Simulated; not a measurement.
## Simulated STM of Ag(100)-(2x1)-Bi surface alloy

What would an STM show on Ag(100)-(2x1)-Bi surface alloy at several biases?

Main program and level: unnamed code; plane-wave DFT, LDA, built-in PAW, in the first sound run; inputs show where later runs differ.

Most raw output is cut from this account.

**1. Set-up**

The cell holds 8 atoms: 7 Ag and 1 Bi. Cell: a = 5.784 Å, b = 2.892 Å, c = 23.483 Å, α = 90.0°, β = 90.0°, γ = 90.0°. Vacuum lies along c.

**2. Relaxation**

The structure is relaxed first, because levels and dipoles at a surface follow the positions of the outer atoms.

input.yaml

```yaml
crystal:
  lattice:
    - [5.7841334701, 0.0, 0.0]
    - [0.0, 2.8920667351, 0.0]
    - [0.0, 0.0, 23.483]
  atoms:
    - { symbol: Ag, position: [0.25, 0.5, 0.3619639739] }
    - { symbol: Ag, position: [0.75, 0.5, 0.3619639739] }
    - { symbol: Ag, position: [0.0, 0.0, 0.4490482477] }
    - { symbol: Ag, position: [0.5, 0.0, 0.4490482477] }
    - { symbol: Ag, position: [0.25, 0.5, 0.5361325214] }
    - { symbol: Ag, position: [0.75, 0.5, 0.5361325214] }
    - { symbol: Ag, position: [0.0, 0.0, 0.6232167951] }
    - { symbol: Bi, position: [0.5, 0.0, 0.6380360261] }
kpoints:
  mp_grid: { grid: [5, 10, 1] }
hamiltonian:
  xc: lda
scf:
  occupations: { method: fermi_dirac, width: 0.1 }
  convergence: { dr2_threshold: 1.0e-08 }
efield:
  axis: 3
  dipole_correction: true
  ramp_position: 0.97
  ramp_width: 0.06
relax:
  f_tol: 0.015
  max_steps: 90
  constraints: [{ sites: [0, 1, 2, 3] }]
output:
  write_potential: true
  write_density: true
  volumetric_format: npy
```

Started as:

```bash
$ dft run input.yaml --threads 4 --pin off --max-ram 6144MiB --backend cpu --events-out ev --progress --plain --runs-dir out
```

It took 55 s on 4 threads of Intel Xeon Platinum 8259CL at 2.50GHz (Skylake/Cascade Lake), shared host; peak memory 1.2 GiB.

Step by step:

```tsv
step	energy less that of the first step (eV)	largest force component (eV/Å)
1	0.0000	0.4589
2	-0.0856	0.1548
3	-0.0935	0.0196
4	-0.0935	0.0069
```

Forces are held to the 4 operations that the run works with; a distortion that breaks them can't arise in this run.

The atoms that moved most (Å):

```tsv
atom	dx	dy	dz	length
Ag7	0.000	0.000	-0.277	0.277
Bi8	0.000	0.000	-0.160	0.160
Ag5	0.028	0.000	-0.107	0.111
Ag6	-0.028	0.000	-0.107	0.111
```

This step gave:

```yaml
energy_at_zero_smearing: -64290.4192 eV
work_function_upper_face: 4.161 eV
work_function_lower_face: 4.605 eV
dipole_along_the_normal: 0.04108 e·Å
step_between_the_vacuum_levels: -0.4444 eV
```

The relaxation took 4 steps and lowered the energy by 0.094 eV; the largest force on the free atoms ends at 0.0069 eV/Å.

The work function of the upper face is 4.16 eV.

**3. Images and spectra**

This step: plane-wave DFT, LDA, built-in PAW; Tersoff-Hamann images.

In the Tersoff-Hamann model the current follows the density of the states between the Fermi level and the bias, at the tip's place. That density is a faint tail, so the mesh is dense, empty bands are added and converged tightly, and narrow windows give the spectrum.

input.yaml

```yaml
crystal:
  lattice:
    - [5.7841334701, 0.0, 0.0]
    - [0.0, 2.8920667351, 0.0]
    - [0.0, 0.0, 23.483]
  atoms:
    - { symbol: Ag, position: [0.25, 0.5, 0.3619639739] }
    - { symbol: Ag, position: [0.75, 0.5, 0.3619639739] }
    - { symbol: Ag, position: [0.0, 0.0, 0.4490482477] }
    - { symbol: Ag, position: [0.5, 0.0, 0.4490482477] }
    - { symbol: Ag, position: [0.2548824825, 0.5, 0.5315655603] }
    - { symbol: Ag, position: [0.7451175175, 0.5, 0.5315655603] }
    - { symbol: Ag, position: [0.0, 0.0, 0.6114001704] }
    - { symbol: Bi, position: [0.5, 0.0, 0.6312416955] }
kpoints:
  mp_grid: { grid: [10, 20, 1] }
hamiltonian:
  xc: lda
scf:
  occupations: { method: fermi_dirac, width: 0.05 }
  convergence: { dr2_threshold: 1.0e-09 }
  n_extra_bands: 18
efield:
  axis: 3
  dipole_correction: true
  ramp_position: 0.97
  ramp_width: 0.06
output:
  band_densities:
    - { e_range: [-0.3, 0] }
    - { e_range: [-1.0, 0] }
    - { e_range: [-2.0, 0] }
    - { e_range: [0, 0.3] }
    - { e_range: [0, 1.0] }
    - { e_range: [0, 2.0] }
    - { e_range: [-2.0, -1.8] }
    - { e_range: [-1.8, -1.6] }
    - { e_range: [-1.6, -1.4] }
    - { e_range: [-1.4, -1.2] }
    - { e_range: [-1.2, -1.0] }
    - { e_range: [-1.0, -0.8] }
    - { e_range: [-0.8, -0.6] }
    - { e_range: [-0.6, -0.4] }
    - { e_range: [-0.4, -0.2] }
    - { e_range: [-0.2, 0.0] }
    - { e_range: [0.0, 0.2] }
    - { e_range: [0.2, 0.4] }
    - { e_range: [0.4, 0.6] }
    - { e_range: [0.6, 0.8] }
    - { e_range: [0.8, 1.0] }
    - { e_range: [1.0, 1.2] }
    - { e_range: [1.2, 1.4] }
    - { e_range: [1.4, 1.6] }
    - { e_range: [1.6, 1.8] }
    - { e_range: [1.8, 2.0] }
  band_residual_tolerance: 0.0001
  dos: { projected: true, e_range: [-5, 4] }
  write_potential: true
  write_density: true
  volumetric_format: npy
```

The job ended after 78 s (4 threads; peak memory 2.7 GiB).

This step gave:

* energy at zero smearing: -64290.4847 eV
* work function, upper face: 4.167 eV
* work function, lower face: 4.612 eV
* decay constant at -0.3 V: 1.181 Å⁻¹
* decay constant at -1 V: 1.204 Å⁻¹
* decay constant at -2 V: 1.234 Å⁻¹
* decay constant at +0.3 V: 1.099 Å⁻¹
* decay constant at +1 V: 1.021 Å⁻¹
* decay constant at +2 V: 0.9346 Å⁻¹

Tip height over the top atom over a1 and a2. Constant current at the density 2.374e-04 e/Å^3, sample bias +1 V.

Ten even steps from '0' (3.38 Å) to '9' (3.64 Å):
```
11123467899987643211
01123467899987643211
00112457899987542110
00112457899987542110
00012356788876532100
00012346788876432100
00012346788876432100
00001345778775431000
00001245677765421000
00001245677765421000
00001245677765421000
00001345778775431000
00012346788876432100
00012346788876432100
00012356788876532100
00112457899987542110
00112457899987542110
01123467899987643211
11123467899987643211
11123467899987643211
```
Columns: a1 from 0 to 0.95; rows upwards: a2 from 0 to 0.95.

Tip height over the top atom over a1 and a2. Constant current at the density 5.948e-04 e/Å^3, sample bias +2 V.

Values in Å, 12 rows by 16 columns, each cell a mean:
```
3.44 3.44 3.45 3.47 3.51 3.55 3.58 3.61 3.62 3.61 3.58 3.54 3.50 3.47 3.45 3.44
3.43 3.44 3.44 3.46 3.50 3.54 3.58 3.60 3.61 3.60 3.57 3.53 3.49 3.46 3.44 3.44
3.43 3.43 3.44 3.45 3.49 3.53 3.56 3.59 3.60 3.58 3.56 3.52 3.48 3.45 3.44 3.43
3.42 3.42 3.43 3.44 3.47 3.51 3.55 3.57 3.58 3.57 3.54 3.51 3.46 3.44 3.43 3.42
3.41 3.41 3.42 3.43 3.46 3.50 3.53 3.56 3.57 3.56 3.53 3.49 3.45 3.43 3.42 3.41
3.41 3.41 3.42 3.43 3.46 3.49 3.53 3.55 3.56 3.55 3.52 3.49 3.45 3.43 3.41 3.41
3.41 3.41 3.42 3.43 3.46 3.50 3.53 3.56 3.56 3.55 3.53 3.49 3.45 3.43 3.42 3.41
3.42 3.42 3.42 3.44 3.47 3.51 3.54 3.57 3.58 3.56 3.54 3.50 3.46 3.44 3.42 3.42
3.42 3.43 3.43 3.45 3.48 3.52 3.55 3.58 3.59 3.58 3.55 3.51 3.47 3.45 3.43 3.43
3.43 3.43 3.44 3.46 3.50 3.53 3.57 3.60 3.61 3.59 3.57 3.53 3.48 3.46 3.44 3.43
3.44 3.44 3.45 3.47 3.51 3.54 3.58 3.61 3.62 3.60 3.58 3.54 3.49 3.46 3.45 3.44
3.44 3.44 3.45 3.47 3.51 3.55 3.59 3.61 3.62 3.61 3.58 3.54 3.50 3.47 3.45 3.44
```
Columns: a1 from 0 to 0.95; rows upwards: a2 from 0 to 0.95.

Tip height over the top atom over a1 and a2. Constant current at the density 8.226e-05 e/Å^3, sample bias -1 V.

Ten even steps from '_' (3.10 Å) to '@' (3.74 Å):
```
....::--==**##%%@@@@@@@@@@%%##**==--::..
....::--==**##%%@@@@@@@@@@%%##**==--::..
....::--==**##%%@@@@@@@@@@%%##**==--::..
....::--==++##%%@@@@@@@@@@%%##++==--::..
__....--==++##%%%%@@@@@@%%%%##++==--....
____..::==++**##%%@@@@@@%%##**++==::..__
____..::==++**##%%@@@@@@%%##**++==::..__
____..::--++**##%%%%@@%%%%##**++--::..__
____..::--++**##%%%%%%%%%%##**++--::..__
____..::--++**##%%%%%%%%%%##**++--::..__
____..::--++**##%%%%%%%%%%##**++--::..__
____..::--++**##%%%%@@%%%%##**++--::..__
____..::==++**##%%@@@@@@%%##**++==::..__
____..::==++**##%%@@@@@@%%##**++==::..__
__....--==++##%%%%@@@@@@%%%%##++==--....
....::--==++##%%@@@@@@@@@@%%##++==--::..
....::--==**##%%@@@@@@@@@@%%##**==--::..
....::--==**##%%@@@@@@@@@@%%##**==--::..
....::--==**##%%@@@@@@@@@@%%##**==--::..
....::--++**##%%@@@@@@@@@@%%##**++--::..
```
Columns: a1 from 0 to 0.95; rows upwards: a2 from 0 to 0.95.

Tip height over the top atom over a1 and a2. Constant current at the density 1.329e-04 e/Å^3, sample bias -2 V.

Values in Å, 12 rows by 16 columns, each cell a mean:
```
3.20 3.23 3.30 3.39 3.51 3.60 3.67 3.71 3.73 3.71 3.66 3.59 3.48 3.37 3.28 3.22
3.19 3.22 3.29 3.38 3.50 3.59 3.66 3.71 3.72 3.70 3.65 3.58 3.47 3.36 3.27 3.21
3.17 3.20 3.27 3.36 3.49 3.58 3.65 3.69 3.71 3.69 3.64 3.56 3.45 3.35 3.26 3.19
3.15 3.18 3.25 3.34 3.47 3.56 3.63 3.68 3.69 3.67 3.62 3.55 3.43 3.33 3.23 3.17
3.13 3.16 3.23 3.33 3.45 3.55 3.62 3.67 3.68 3.66 3.61 3.53 3.42 3.31 3.22 3.15
3.13 3.16 3.22 3.32 3.45 3.54 3.61 3.66 3.67 3.65 3.60 3.53 3.41 3.31 3.21 3.15
3.13 3.16 3.23 3.33 3.45 3.54 3.62 3.66 3.68 3.66 3.61 3.53 3.42 3.31 3.21 3.15
3.14 3.17 3.24 3.34 3.46 3.56 3.63 3.67 3.69 3.67 3.62 3.54 3.43 3.32 3.23 3.16
3.16 3.19 3.26 3.36 3.48 3.57 3.64 3.69 3.70 3.68 3.63 3.56 3.44 3.34 3.25 3.18
3.18 3.21 3.28 3.38 3.50 3.59 3.66 3.70 3.72 3.70 3.65 3.57 3.46 3.36 3.27 3.20
3.20 3.23 3.29 3.39 3.51 3.60 3.67 3.71 3.73 3.71 3.66 3.58 3.47 3.37 3.28 3.22
3.20 3.23 3.30 3.39 3.51 3.60 3.67 3.72 3.73 3.71 3.66 3.59 3.48 3.38 3.29 3.22
```
Columns: a1 from 0 to 0.95; rows upwards: a2 from 0 to 0.95.

Density over a1 and a2. Constant height 3.5 Å over the top atom, sample bias +2 V.

Ten even steps from '_' (5.06 × 1e-4 e/Å³) to '@' (7.61 × 1e-4 e/Å³):
```
__......::--++**%%@@@@@@%%**++--::......
____....::--==**%%@@@@@@%%**==--::....__
____....::--==**##%%@@%%##**==--::....__
______....::==++##%%%%%%##++==::....____
______....::--++**##%%##**++--::....____
________..::--==**######**==--::..______
________..::--==++**##**++==--::..______
__________..::==++******++==::..________
__________..::==++******++==::..________
__________..::--++******++--::..________
__________..::==++******++==::..________
__________..::==++******++==::..________
________..::--==++**##**++==--::..______
________..::--==**######**==--::..______
______....::--++**##%%##**++--::....____
______....::==++##%%%%%%##++==::....____
____....::--==**##%%@@%%##**==--::....__
____....::--==**%%@@@@@@%%**==--::....__
__......::--++**%%@@@@@@%%**++--::......
........::--++**%%@@@@@@%%**++--::......
```
Columns: a1 from 0 to 0.95; rows upwards: a2 from 0 to 0.95.

The local density of states 4 A over the top atom by energy, zero at the Fermi level; values in e/(Å³ eV):

```tsv
energy (eV)	mean over the cell	over Bi (atom 8)	over Ag (atom 7)
-1.90	9.4e-6	1.5e-5	5.6e-6
-1.70	1.5e-5	2.3e-5	8.8e-6
-1.50	1.8e-5	3.2e-5	8.7e-6
-1.30	7.1e-6	1.2e-5	4.4e-6
-1.10	2.1e-5	3.8e-5	9.3e-6
-0.90	3.2e-5	5.1e-5	1.8e-5
-0.70	3.1e-5	5.5e-5	1.5e-5
-0.50	1.1e-5	1.6e-5	7.9e-6
-0.30	3.1e-5	5.6e-5	1.6e-5
-0.10	1.9e-5	3.2e-5	9.0e-6
0.10	6.5e-5	8.5e-5	5.5e-5
0.30	5.0e-5	6.1e-5	4.6e-5
0.50	5.0e-5	6.3e-5	4.6e-5
0.70	1.2e-4	1.6e-4	8.3e-5
0.90	1.5e-4	1.7e-4	1.3e-4
1.10	1.2e-4	1.3e-4	1.2e-4
1.30	6.2e-5	7.7e-5	5.9e-5
1.50	1.2e-4	1.3e-4	1.1e-4
1.70	2.2e-4	2.5e-4	2.1e-4
1.90	2.2e-4	2.7e-4	1.8e-4
```

States from 0 to 1 eV. Table of planar mean of the window's density by height over the top atom:

```tsv
height over the top atom (Å)	planar mean of the window's density (e/Å³)
1.50	0.00988
1.75	0.00665
2.00	0.00433
2.25	0.00275
2.50	0.00172
2.75	0.00106
3.00	6.5e-4
3.25	3.9e-4
3.50	2.4e-4
3.75	1.4e-4
4.00	8.6e-5
4.25	5.1e-5
4.50	3.1e-5
4.75	1.8e-5
5.00	1.1e-5
5.25	6.6e-6
5.50	3.9e-6
5.75	2.4e-6
6.00	1.4e-6
6.25	8.5e-7
6.50	5.1e-7
6.75	3.1e-7
7.00	1.9e-7
```

Projected DOS per atom over height of the atomic layer and energy from the Fermi level. Layers: Ag2 Ag2 Ag2 Ag Bi from below.

Values in states/eV, 22 rows by 5 columns, each cell a mean:
```
0.21 0.13 0.16 0.17 0.29
0.17 0.12 0.13 0.10 0.27
0.34 0.16 0.16 0.11 0.24
0.12 0.16 0.12 0.16 0.49
0.14 0.18 0.16 0.15 0.48
0.14 0.17 0.20 0.17 0.31
0.15 0.15 0.19 0.19 0.39
0.22 0.24 0.28 0.26 0.79
0.19 0.17 0.20 0.22 0.51
0.19 0.15 0.14 0.18 0.50
0.25 0.15 0.17 0.18 0.86
0.33 0.20 0.21 0.24 0.83
0.26 0.22 0.17 0.23 0.59
0.27 0.24 0.22 0.29 0.78
0.24 0.25 0.19 0.22 0.48
0.33 0.23 0.24 0.21 0.51
1.40 0.94 0.64 0.41 0.63
4.66 3.98 2.33 1.53 0.42
4.31 2.68 2.70 2.90 0.34
4.21 2.19 2.60 3.45 0.39
3.36 2.46 2.61 4.53 0.46
2.50 3.03 3.23 3.28 0.37
```
Columns: height of the atomic layer (Å) from 8.5 to 14.8 (not evenly spaced); rows upwards: energy from the Fermi level (eV) from -4.97 to 3.92.

Band density in the ca plane at fractional y = 0.000, with atoms of Ag and Bi within 0.2 Å of it.

Ten steps, logarithmic in the rise over the least value, from '0' (0.00 × 1e-2 Å⁻³) to '9' (2.64 × 1e-2 Å⁻³), each cell a mean:
```
11223334468874344444699554321000000000000000
12234444455554444455687555431100000000000000
12344444455445555556677766432100000000000000
23344444455555555556788877542100000000000000
23444444445455555556889987653210000000000000
23344444455555554457887788753210000000000000
23344443367875554456766767754210000000000000
23344443368975544456757756754210000000000000
23344443456765554456776677754210000000000000
23344444444455555556888888653210000000000000
23444444445555555556789887643110000000000000
12344444455555555556777776532100000000000000
12334444455444555555676665432100000000000000
11233344467774444444698554321100000000000000
01223334458974334443699544321000000000000000
```
Columns run along c (16.0 Å, from fractional 0.28 to 0.96 of the cell), rows up along a (5.8 Å). Atoms in or near the plane, at fractional coordinates: Ag at (0.45, 0.00), Ag at (0.45, 0.50), Ag at (0.61, 0.00), Bi at (0.63, 0.50).

Band density in the ca plane at fractional y = 0.000, with atoms of Ag and Bi within 0.2 Å of it.

Ten steps, logarithmic in the rise over the least value, from '0' (0.00 Å⁻³) to '9' (0.11 Å⁻³), each cell a mean:
```
12334444468985444444799654321000000000000000
12344544456665555445677554321100000000000000
23455554455455555555666665432100000000000000
23455554445555555555677776542100000000000000
23455554444455555456778877643210000000000000
23455554456665554456776677654210000000000000
23445554468976654457766667764210000000000000
23445544479986654457757767764210000000000000
23455554467776554456766667754210000000000000
23455554455555555456777777653210000000000000
23455554445555555555677776543110000000000000
23455554445555555555666665432100000000000000
23445554455455555555666555431100000000000000
12344444467775544445798654321000000000000000
12334444469985444444799554321000000000000000
```
Columns run along c (16.0 Å, from fractional 0.28 to 0.96 of the cell), rows up along a (5.8 Å). Atoms in or near the plane, at fractional coordinates: Ag at (0.45, 0.00), Ag at (0.45, 0.50), Ag at (0.61, 0.00), Bi at (0.63, 0.50).

[end of part 1 of 2]

[Logs are printed without paths, hosts, clocks, repeated set-up lines and the standing remarks that a program may print on its own settings, such as how far it seeks lower states.]

[Hosts, paths, dates, database ids (printed as entryN), source tags and the programs' standing remarks are cut or masked in the printed files.]
